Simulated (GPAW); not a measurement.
**Screening of a field by Bi2Te2Se quintuple layer monolayer**

Aim: the dipole that a field along the normal induces in Bi2Te2Se quintuple layer monolayer.

Main program and level: GPAW 26.7.0; GPAW, PAW setups; layer in a repeated cell with vacuum, relaxation of atoms and in-plane cell, in the first sound run; inputs show where later runs differ.

This is a report of a sequence of runs, with most program output left out.

**1. Starting point**

The cell holds 5 atoms: 2 Te, 2 Bi and 1 Se. Cell: a = 4.350 Å, b = 4.350 Å, c = 21.200 Å, α = 90.0°, β = 90.0°, γ = 120.0°. Vacuum lies along c.

**2. Relaxation**

The atoms are relaxed first, since the surface dipole, and with it the work function, follows the positions of the outer layers.

Contents of run.py:

```python
import json
import numpy as np
from ase import Atoms
from ase.filters import FrechetCellFilter
from ase.optimize import BFGS
from gpaw import GPAW, PW

slab = Atoms(
    ['Te', 'Bi', 'Se', 'Bi', 'Te'],
    positions=[
        [-0.00000, 2.51147, 7.00000],
        [2.17500, 1.25574, 8.65000],
        [0.00000, 0.00000, 10.60000],
        [-0.00000, 2.51147, 12.55000],
        [2.17500, 1.25574, 14.20000]],
    cell=[[4.35, 0.0, 0.0], [-2.175, 3.76721, 0.0], [0.0, 0.0, 21.2]],
    pbc=[True, True, True])

slab.calc = GPAW(mode=PW(600), xc='PBE', kpts={'size': (9, 9, 1), 'gamma': True},
                 occupations={'name': 'fermi-dirac', 'width': 0.05}, nbands='160%',
                 convergence={'density': 1e-05}, maxiter=200,
                 symmetry={'tolerance': 1e-3}, txt='slab.txt')
result = {}
# The in-plane cell is free; stress needs a cell that repeats along all three vectors
path = []
opt = BFGS(FrechetCellFilter(slab, mask=[1, 1, 0, 0, 0, 1]), maxstep=0.2)
opt.attach(lambda: path.append((slab.get_potential_energy(), slab.positions.tolist(), slab.get_forces().tolist())))
result['relaxed'] = bool(opt.run(fmax=0.02, steps=45))
result['path'] = path
result['cell'] = slab.cell.tolist()
print('in-plane lattice', slab.cell.cellpar().round(4)[[0, 1, 5]])
energy = slab.get_potential_energy()
fermi = slab.calc.get_fermi_level()
v = slab.calc.get_electrostatic_potential().mean((0, 1)) - fermi
n = slab.calc.get_pseudo_density().mean((0, 1))
L = slab.cell[2, 2]
z = np.arange(len(v)) * L / len(v)
low, high = slab.positions[:, 2].min(), slab.positions[:, 2].max()
below, above = np.interp([low - 4.8, high + 4.8], z, v)
slopes = [np.interp(x, z, np.gradient(v, z)) for x in (low - 4.8, high + 4.8)]
eps = np.array([[slab.calc.get_eigenvalues(k, s) for k in range(len(slab.calc.get_ibz_k_points()))]
                for s in range(slab.calc.get_number_of_spins())]) - fermi
top, bottom = eps[eps < 0].max(), eps[eps > 0].min()
dipole = slab.get_dipole_moment()[2]
print(f'energy {energy:.4f} eV, Fermi level {fermi:.4f} eV, dipole {dipole:.5f} e A')
print(f'potential 4.8 A off the faces, from the Fermi level: lower {below:.4f} eV, upper {above:.4f} eV')
print(f'slope of the potential there: lower {slopes[0]:.5f}, upper {slopes[1]:.5f} eV/A')
print(f'nearest levels on the mesh: {top:.4f} and {bottom:.4f} eV')
print('magnetic moment', round(slab.get_magnetic_moment(), 3))
result.update(energy=energy, fermi=fermi, dipole=dipole, below=below, above=above, slopes=slopes, edges=[top, bottom],
              z=z.tolist(), v=v.tolist(), n=n.tolist(), positions=slab.positions.tolist(),
              forces=slab.get_forces(apply_constraint=False).tolist(), moments=slab.get_magnetic_moments().tolist())
json.dump(result, open('result.json', 'w'))
```

Command:

```
> OMP_NUM_THREADS=1 OPENBLAS_NUM_THREADS=1 python run.py
```

It took 7.4 min on 1 thread of Intel Xeon at 2.60GHz (Ice Lake), shared host; peak memory 0.55 GiB.

Numbers from this step:

* dipole along the normal: -5.04e-4 e·Å
* levels nearest the Fermi level on the mesh: -0.5207, 0.3680 eV from the Fermi level

Electrostatic potential energy of an electron (without an applied field's), less the Fermi level, planar mean against z:

| z (Å) | electrostatic potential energy of an electron (without an applied field's), less the Fermi level, planar mean (eV) |
| --- | --- |
| 0.0 | 4.98 |
| 0.5 | 4.98 |
| 1.0 | 4.98 |
| 1.5 | 4.98 |
| 2.0 | 4.98 |
| 2.5 | 4.98 |
| 3.0 | 4.98 |
| 3.5 | 4.98 |
| 4.0 | 4.97 |
| 4.5 | 4.94 |
| 5.0 | 4.80 |
| 5.5 | 4.23 |
| 6.0 | 2.02 |
| 6.5 | -5.14 |
| 7.0 | -12.3 |
| 7.5 | -5.46 |
| 8.0 | -3.90 |
| 8.5 | -11.4 |
| 9.0 | -10.4 |
| 9.5 | -2.11 |
| 10.0 | -1.76 |
| 10.5 | -9.63 |
| 11.0 | -4.47 |
| 11.5 | -0.811 |
| 12.0 | -6.62 |
| 12.5 | -13.1 |
| 13.0 | -6.30 |
| 13.5 | -3.48 |
| 14.0 | -10.4 |
| 14.5 | -9.33 |
| 15.0 | -0.0304 |
| 15.5 | 3.66 |
| 16.0 | 4.66 |
| 16.5 | 4.90 |
| 17.0 | 4.96 |
| 17.5 | 4.98 |
| 18.0 | 4.98 |
| 18.5 | 4.98 |
| 19.0 | 4.98 |
| 19.5 | 4.98 |
| 20.0 | 4.98 |
| 20.5 | 4.98 |
| 21.0 | 4.98 |

Table of pseudo valence density, planar mean by z:

| z (Å) | pseudo valence density, planar mean (e/Å³) |
| --- | --- |
| 3.0 | 3.0e-5 |
| 3.5 | 1.2e-4 |
| 4.0 | 5.0e-4 |
| 4.5 | 0.00204 |
| 5.0 | 0.00826 |
| 5.5 | 0.0323 |
| 6.0 | 0.110 |
| 6.5 | 0.198 |
| 7.0 | 0.0948 |
| 7.5 | 0.255 |
| 8.0 | 0.284 |
| 8.5 | 0.712 |
| 9.0 | 0.639 |
| 9.5 | 0.232 |
| 10.0 | 0.243 |
| 10.5 | 0.172 |
| 11.0 | 0.257 |
| 11.5 | 0.211 |
| 12.0 | 0.384 |
| 12.5 | 0.881 |
| 13.0 | 0.374 |
| 13.5 | 0.262 |
| 14.0 | 0.163 |
| 14.5 | 0.148 |
| 15.0 | 0.162 |
| 15.5 | 0.0547 |
| 16.0 | 0.0145 |
| 16.5 | 0.00356 |
| 17.0 | 8.7e-4 |
| 17.5 | 2.1e-4 |
| 18.0 | 5.3e-5 |

The relaxation lowered the energy of the cell by 0.0915 eV (energies extrapolated to zero smearing; the optimiser's log prints free energies). The largest force left on a free atom is 0.019 eV/Å.

**3. Plane waves, PBE**

With the geometry fixed, the planar mean of the potential gives the vacuum level on each side.

This step: GPAW, PAW setups; slab in vacuum (GPAW 26.7.0).

The cell differs from the one that the last finished run ended in (c 21.200 → 21.277 Å).

run.py: that of step 2 with these lines changed.

```diff
@@ -3,4 +3,2 @@
 from ase import Atoms
-from ase.filters import FrechetCellFilter
-from ase.optimize import BFGS
 from gpaw import GPAW, PW
@@ -10,23 +8,16 @@
     positions=[
-        [-0.00000, 2.51147, 7.00000],
-        [2.17500, 1.25574, 8.65000],
-        [0.00000, 0.00000, 10.60000],
-        [-0.00000, 2.51147, 12.55000],
-        [2.17500, 1.25574, 14.20000]],
-    cell=[[4.35, 0.0, 0.0], [-2.175, 3.76721, 0.0], [0.0, 0.0, 21.2]],
-    pbc=[True, True, True])
+        [-0.00000, 2.50264, 7.00000],
+        [2.16735, 1.25133, 8.76712],
+        [-0.00000, 0.00000, 10.63861],
+        [-0.00000, 2.50264, 12.51010],
+        [2.16735, 1.25133, 14.27722]],
+    cell=[[4.33471, 0.0, 0.0], [-2.16735, 3.75397, 0.0], [0.0, 0.0, 21.2772]],
+    pbc=[True, True, False])
 
-slab.calc = GPAW(mode=PW(600), xc='PBE', kpts={'size': (9, 9, 1), 'gamma': True},
+slab.calc = GPAW(mode=PW(400), xc='PBE', kpts={'size': (9, 9, 1), 'gamma': True},
                  occupations={'name': 'fermi-dirac', 'width': 0.05}, nbands='160%',
                  convergence={'density': 1e-05}, maxiter=200,
+                 poissonsolver={'dipolelayer': 'xy'},
                  symmetry={'tolerance': 1e-3}, txt='slab.txt')
 result = {}
-# The in-plane cell is free; stress needs a cell that repeats along all three vectors
-path = []
-opt = BFGS(FrechetCellFilter(slab, mask=[1, 1, 0, 0, 0, 1]), maxstep=0.2)
-opt.attach(lambda: path.append((slab.get_potential_energy(), slab.positions.tolist(), slab.get_forces().tolist())))
-result['relaxed'] = bool(opt.run(fmax=0.02, steps=45))
-result['path'] = path
-result['cell'] = slab.cell.tolist()
-print('in-plane lattice', slab.cell.cellpar().round(4)[[0, 1, 5]])
 energy = slab.get_potential_energy()
```

The job ended after 38 s (1 thread; peak memory 0.26 GiB).

This step gave:

| Quantity | Value |
| --- | --- |
| dipole along the normal | -4.04e-5 e·Å |
| levels nearest the Fermi level on the mesh | -0.5213, 0.3685 eV from the Fermi level |
| upper work function | 4.980 eV |
| lower work function | 4.984 eV |
| upper ionisation energy | 5.501 eV |

Electrostatic potential energy of an electron (without an applied field's), less the Fermi level, planar mean against z:

| z (Å) | electrostatic potential energy of an electron (without an applied field's), less the Fermi level, planar mean (eV) |
| --- | --- |
| 0.0 | 4.98 |
| 0.5 | 4.98 |
| 1.0 | 4.98 |
| 1.5 | 4.98 |
| 2.0 | 4.98 |
| 2.5 | 4.98 |
| 3.0 | 4.98 |
| 3.5 | 4.98 |
| 4.0 | 4.97 |
| 4.5 | 4.94 |
| 5.0 | 4.82 |
| 5.5 | 4.30 |
| 6.0 | 2.29 |
| 6.5 | -4.34 |
| 7.0 | -12.3 |
| 7.5 | -6.06 |
| 8.0 | -3.61 |
| 8.5 | -10.8 |
| 9.0 | -11.1 |
| 9.5 | -2.53 |
| 10.0 | -1.41 |
| 10.5 | -9.11 |
| 11.0 | -5.17 |
| 11.5 | -0.732 |
| 12.0 | -5.91 |
| 12.5 | -13.1 |
| 13.0 | -6.93 |
| 13.5 | -3.30 |
| 14.0 | -9.79 |
| 14.5 | -10.0 |
| 15.0 | -0.530 |
| 15.5 | 3.51 |
| 16.0 | 4.61 |
| 16.5 | 4.89 |
| 17.0 | 4.96 |
| 17.5 | 4.97 |
| 18.0 | 4.98 |
| 18.5 | 4.98 |
| 19.0 | 4.98 |
| 19.5 | 4.98 |
| 20.0 | 4.98 |
| 20.5 | 4.98 |
| 21.0 | 4.98 |

Pseudo valence density, planar mean against z:

| z (Å) | pseudo valence density, planar mean (e/Å³) |
| --- | --- |
| 0.00 | 2.2e-6 |
| 0.64 | -2.0e-6 |
| 1.06 | -1.9e-6 |
| 1.70 | 3.0e-6 |
| 2.34 | 2.3e-6 |
| 2.77 | 1.2e-5 |
| 3.40 | 8.6e-5 |
| 4.04 | 4.9e-4 |
| 4.47 | 0.00162 |
| 5.11 | 0.00972 |
| 5.74 | 0.0545 |
| 6.17 | 0.144 |
| 6.81 | 0.120 |
| 7.45 | 0.244 |
| 7.87 | 0.262 |
| 8.51 | 0.679 |
| 9.15 | 0.483 |
| 9.57 | 0.221 |
| 10.21 | 0.263 |
| 10.85 | 0.213 |
| 11.49 | 0.211 |
| 11.92 | 0.288 |
| 12.55 | 0.902 |
| 13.19 | 0.289 |
| 13.62 | 0.263 |
| 14.26 | 0.0811 |
| 14.89 | 0.195 |
| 15.32 | 0.0918 |
| 15.96 | 0.0176 |
| 16.60 | 0.00295 |
| 17.02 | 9.0e-4 |
| 17.66 | 1.5e-4 |
| 18.30 | 2.8e-5 |
| 18.72 | 1.0e-5 |
| 19.36 | 0 |
| 20.00 | 2.5e-6 |
| 20.43 | 2.3e-6 |
| 21.06 | -2.1e-6 |

The layer is gapped, so the Fermi level lies somewhere inside the gap, set by smearing and numerics, and these work functions are no property of the material; the band edges below the vacuum level are. The potential is flat to 1.5e-4 eV/Å where it is read, so the vacuum is wide enough.

**4. In a field**

A uniform field along the normal polarises the slab; the atoms stay fixed, so this is the electronic response alone.

run.py: that of step 3 with these lines changed.

```diff
@@ -4,2 +4,3 @@
 from gpaw import GPAW, PW
+from gpaw.external import ConstantElectricField
 
@@ -20,2 +21,3 @@
                  poissonsolver={'dipolelayer': 'xy'},
+                 external=ConstantElectricField(-0.2, [0, 0, 1]),
                  symmetry={'tolerance': 1e-3}, txt='slab.txt')
```

Run time: 2.2 min. Hardware: 1 thread; peak memory 0.45 GiB.

Numbers from this step:

```yaml
dipole_along_the_normal: -0.1731 e·Å
levels_nearest_the_fermi_level_on_the_mesh: -0.5212, 0.3681 eV from the Fermi level
potential_below_the_slab_the_applied_field_s_own_ramp_left_out: 4.023 eV from the Fermi level
potential_above_the_slab_the_applied_field_s_own_ramp_left_out: 5.947 eV from the Fermi level
```

The electrostatic potential energy of an electron (without an applied field's), less the Fermi level, planar mean by z:

z (Å), electrostatic potential energy of an electron (without an applied field's), less the Fermi level, planar mean (eV) and a bar from the least value:
```
      0.0        5.0 ############################
      0.5        4.0 ###########################
      1.0        4.0 ###########################
      1.5        4.0 ###########################
      2.0        4.0 ###########################
      2.5        4.0 ###########################
      3.0        4.0 ###########################
      3.5        4.0 ###########################
      4.0        4.0 ###########################
      4.5        4.0 ###########################
      5.0        3.9 ###########################
      5.5        3.4 ##########################
      6.0        1.4 #######################
      6.5       -5.1 ############
      7.0      -13.0 
      7.5       -6.7 ##########
      8.0       -4.1 ##############
      8.5      -11.2 ###
      9.0      -11.4 ###
      9.5       -2.8 ################
     10.0       -1.5 ##################
     10.5       -9.1 ######
     11.0       -5.1 #############
     11.5       -0.6 ####################
     12.0       -5.7 ############
     12.5      -12.8 
     13.0       -6.5 ##########
     13.5       -2.7 ################
     14.0       -9.1 ######
     14.5       -9.3 ######
     15.0        0.3 #####################
     15.5        4.4 ############################
     16.0        5.6 #############################
     16.5        5.8 ##############################
     17.0        5.9 ##############################
     17.5        5.9 ##############################
     18.0        5.9 ##############################
     18.5        5.9 ##############################
     19.0        5.9 ##############################
     19.5        5.9 ##############################
     20.0        5.9 ##############################
     20.5        5.9 ##############################
     21.0        5.7 ##############################
```

Force by atom:

| atom | x (eV/Å) | y (eV/Å) | z (eV/Å) | size |
| --- | --- | --- | --- | --- |
| Te1 | 0.0000 | 0.0000 | 0.0258 | 0.0258 |
| Bi2 | 0.0000 | -0.0001 | -0.0554 | 0.0554 |
| Se3 | 0.0000 | 0.0000 | 0.0516 | 0.0516 |
| Bi4 | 0.0000 | 0.0001 | -0.0246 | 0.0246 |
| Te5 | 0.0000 | 0.0000 | 0.0018 | 0.0018 |

The dipole is now -0.173 e Å, against -4.0e-5 in the run without a field.

**5. Field on**

run.py: that of step 4 with these lines changed.

```diff
@@ -21,3 +21,3 @@
                  poissonsolver={'dipolelayer': 'xy'},
-                 external=ConstantElectricField(-0.2, [0, 0, 1]),
+                 external=ConstantElectricField(-0.1, [0, 0, 1]),
                  symmetry={'tolerance': 1e-3}, txt='slab.txt')
```

Elapsed: 2.1 min, on 1 thread; peak memory 0.45 GiB.

This step gave:

```
dipole along the normal                                         : -0.08654 e·Å
levels nearest the Fermi level on the mesh                      : -0.5213, 0.3684 eV from the Fermi level
potential below the slab, the applied field's own ramp left out : 4.502 eV from the Fermi level
potential above the slab, the applied field's own ramp left out : 5.464 eV from the Fermi level
```

The electrostatic potential energy of an electron (without an applied field's), less the Fermi level, planar mean oscillates, so the rows of the table below give means over windows of 1.91 Å about each position, cut where the curve ends. Its maxima inside the range that stand out by 2 % of the span (Å: eV): 7.9: -3.39, 9.8: -0.785, 11.5: -0.621, 13.4: -2.86. Its minima: 7.0: -12.8, 8.7: -13.4, 10.6: -10.2, 12.6: -13.0, 14.3: -12.1.

Electrostatic potential energy of an electron (without an applied field's), less the Fermi level, planar mean against z; means over each step:

| z (Å) | electrostatic potential energy of an electron (without an applied field's), less the Fermi level, planar mean (eV) |
| --- | --- |
| 0.95 | 4.55 |
| 2.86 | 4.50 |
| 4.77 | 4.27 |
| 6.68 | -5.41 |
| 8.59 | -7.63 |
| 10.50 | -4.35 |
| 12.41 | -6.93 |
| 14.32 | -5.60 |
| 16.23 | 4.94 |
| 18.14 | 5.46 |
| 20.05 | 5.46 |

The dipole is now -0.0865 e Å, against -4.0e-5 in the run without a field.

**6. Field on**

run.py: that of step 5 with these lines changed.

```diff
@@ -21,3 +21,3 @@
                  poissonsolver={'dipolelayer': 'xy'},
-                 external=ConstantElectricField(-0.1, [0, 0, 1]),
+                 external=ConstantElectricField(-0.05, [0, 0, 1]),
                  symmetry={'tolerance': 1e-3}, txt='slab.txt')
```

Elapsed: 2.2 min, on 1 thread; peak memory 0.46 GiB.

The electrostatic potential energy of an electron (without an applied field's), less the Fermi level, planar mean by z:

| z (Å) | electrostatic potential energy of an electron (without an applied field's), less the Fermi level, planar mean (eV) |
| --- | --- |
| 0.0 | 4.98 |
| 0.5 | 4.74 |
| 1.0 | 4.74 |
| 1.5 | 4.74 |
| 2.0 | 4.74 |
| 2.5 | 4.74 |
| 3.0 | 4.74 |
| 3.5 | 4.74 |
| 4.0 | 4.73 |
| 4.5 | 4.70 |
| 5.0 | 4.58 |
| 5.5 | 4.07 |
| 6.0 | 2.07 |
| 6.5 | -4.55 |
| 7.0 | -12.5 |
| 7.5 | -6.21 |
| 8.0 | -3.74 |
| 8.5 | -10.9 |
| 9.0 | -11.1 |
| 9.5 | -2.59 |
| 10.0 | -1.44 |
| 10.5 | -9.12 |
| 11.0 | -5.15 |
| 11.5 | -0.690 |
| 12.0 | -5.85 |
| 12.5 | -13.0 |
| 13.0 | -6.82 |
| 13.5 | -3.16 |
| 14.0 | -9.62 |
| 14.5 | -9.83 |
| 15.0 | -0.318 |
| 15.5 | 3.74 |
| 16.0 | 4.85 |
| 16.5 | 5.13 |
| 17.0 | 5.20 |
| 17.5 | 5.22 |
| 18.0 | 5.22 |
| 18.5 | 5.22 |
| 19.0 | 5.22 |
| 19.5 | 5.22 |
| 20.0 | 5.22 |
| 20.5 | 5.22 |
| 21.0 | 5.16 |

**7. Field on**

run.py: that of step 6 with these lines changed.

```diff
@@ -21,3 +21,3 @@
                  poissonsolver={'dipolelayer': 'xy'},
-                 external=ConstantElectricField(-0.05, [0, 0, 1]),
+                 external=ConstantElectricField(0.05, [0, 0, 1]),
                  symmetry={'tolerance': 1e-3}, txt='slab.txt')
```

Wall time 2.2 min (1 thread); peak memory 0.46 GiB.

The electrostatic potential energy of an electron (without an applied field's), less the Fermi level, planar mean by z:

| z (Å) | electrostatic potential energy of an electron (without an applied field's), less the Fermi level, planar mean (eV) |
| --- | --- |
| 0.0 | 4.98 |
| 0.5 | 5.22 |
| 1.0 | 5.22 |
| 1.5 | 5.22 |
| 2.0 | 5.22 |
| 2.5 | 5.22 |
| 3.0 | 5.22 |
| 3.5 | 5.22 |
| 4.0 | 5.21 |
| 4.5 | 5.18 |
| 5.0 | 5.05 |
| 5.5 | 4.53 |
| 6.0 | 2.51 |
| 6.5 | -4.15 |
| 7.0 | -12.1 |
| 7.5 | -5.91 |
| 8.0 | -3.49 |
| 8.5 | -10.7 |
| 9.0 | -11.0 |
| 9.5 | -2.48 |
| 10.0 | -1.38 |
| 10.5 | -9.10 |
| 11.0 | -5.19 |
| 11.5 | -0.773 |
| 12.0 | -5.98 |
| 12.5 | -13.2 |
| 13.0 | -7.05 |
| 13.5 | -3.44 |
| 14.0 | -9.95 |
| 14.5 | -10.2 |
| 15.0 | -0.737 |
| 15.5 | 3.29 |
| 16.0 | 4.38 |
| 16.5 | 4.65 |
| 17.0 | 4.72 |
| 17.5 | 4.74 |
| 18.0 | 4.74 |
| 18.5 | 4.74 |
| 19.0 | 4.74 |
| 19.5 | 4.74 |
| 20.0 | 4.74 |
| 20.5 | 4.74 |
| 21.0 | 4.80 |

**8. In a field**

run.py: that of step 7 with these lines changed.

```diff
@@ -21,3 +21,3 @@
                  poissonsolver={'dipolelayer': 'xy'},
-                 external=ConstantElectricField(0.05, [0, 0, 1]),
+                 external=ConstantElectricField(0.1, [0, 0, 1]),
                  symmetry={'tolerance': 1e-3}, txt='slab.txt')
```

The job ended after 2.1 min (1 thread; peak memory 0.46 GiB).

The electrostatic potential energy of an electron (without an applied field's), less the Fermi level, planar mean by z:

| z (Å) | electrostatic potential energy of an electron (without an applied field's), less the Fermi level, planar mean (eV) |
| --- | --- |
| 0.0 | 4.98 |
| 0.5 | 5.46 |
| 1.0 | 5.46 |
| 1.5 | 5.46 |
| 2.0 | 5.46 |
| 2.5 | 5.46 |
| 3.0 | 5.46 |
| 3.5 | 5.46 |
| 4.0 | 5.45 |
| 4.5 | 5.42 |
| 5.0 | 5.29 |
| 5.5 | 4.76 |
| 6.0 | 2.73 |
| 6.5 | -3.95 |
| 7.0 | -12.0 |
| 7.5 | -5.75 |
| 8.0 | -3.36 |
| 8.5 | -10.6 |
| 9.0 | -10.9 |
| 9.5 | -2.42 |
| 10.0 | -1.35 |
| 10.5 | -9.10 |
| 11.0 | -5.21 |
| 11.5 | -0.815 |
| 12.0 | -6.04 |
| 12.5 | -13.3 |
| 13.0 | -7.16 |
| 13.5 | -3.58 |
| 14.0 | -10.1 |
| 14.5 | -10.4 |
| 15.0 | -0.946 |
| 15.5 | 3.06 |
| 16.0 | 4.15 |
| 16.5 | 4.42 |
| 17.0 | 4.48 |
| 17.5 | 4.50 |
| 18.0 | 4.50 |
| 18.5 | 4.50 |
| 19.0 | 4.50 |
| 19.5 | 4.50 |
| 20.0 | 4.50 |
| 20.5 | 4.50 |
| 21.0 | 4.63 |

The dipole is now 0.0865 e Å, against -4.0e-5 in the run without a field.

[end of part 1 of 2]

[Logs are printed without paths, hosts, clocks, repeated set-up lines and the standing remarks that a program may print on its own settings, such as how far it seeks lower states.]

[Hosts, paths, dates, database ids (printed as entryN), source tags and the programs' standing remarks are cut or masked in the printed files.]
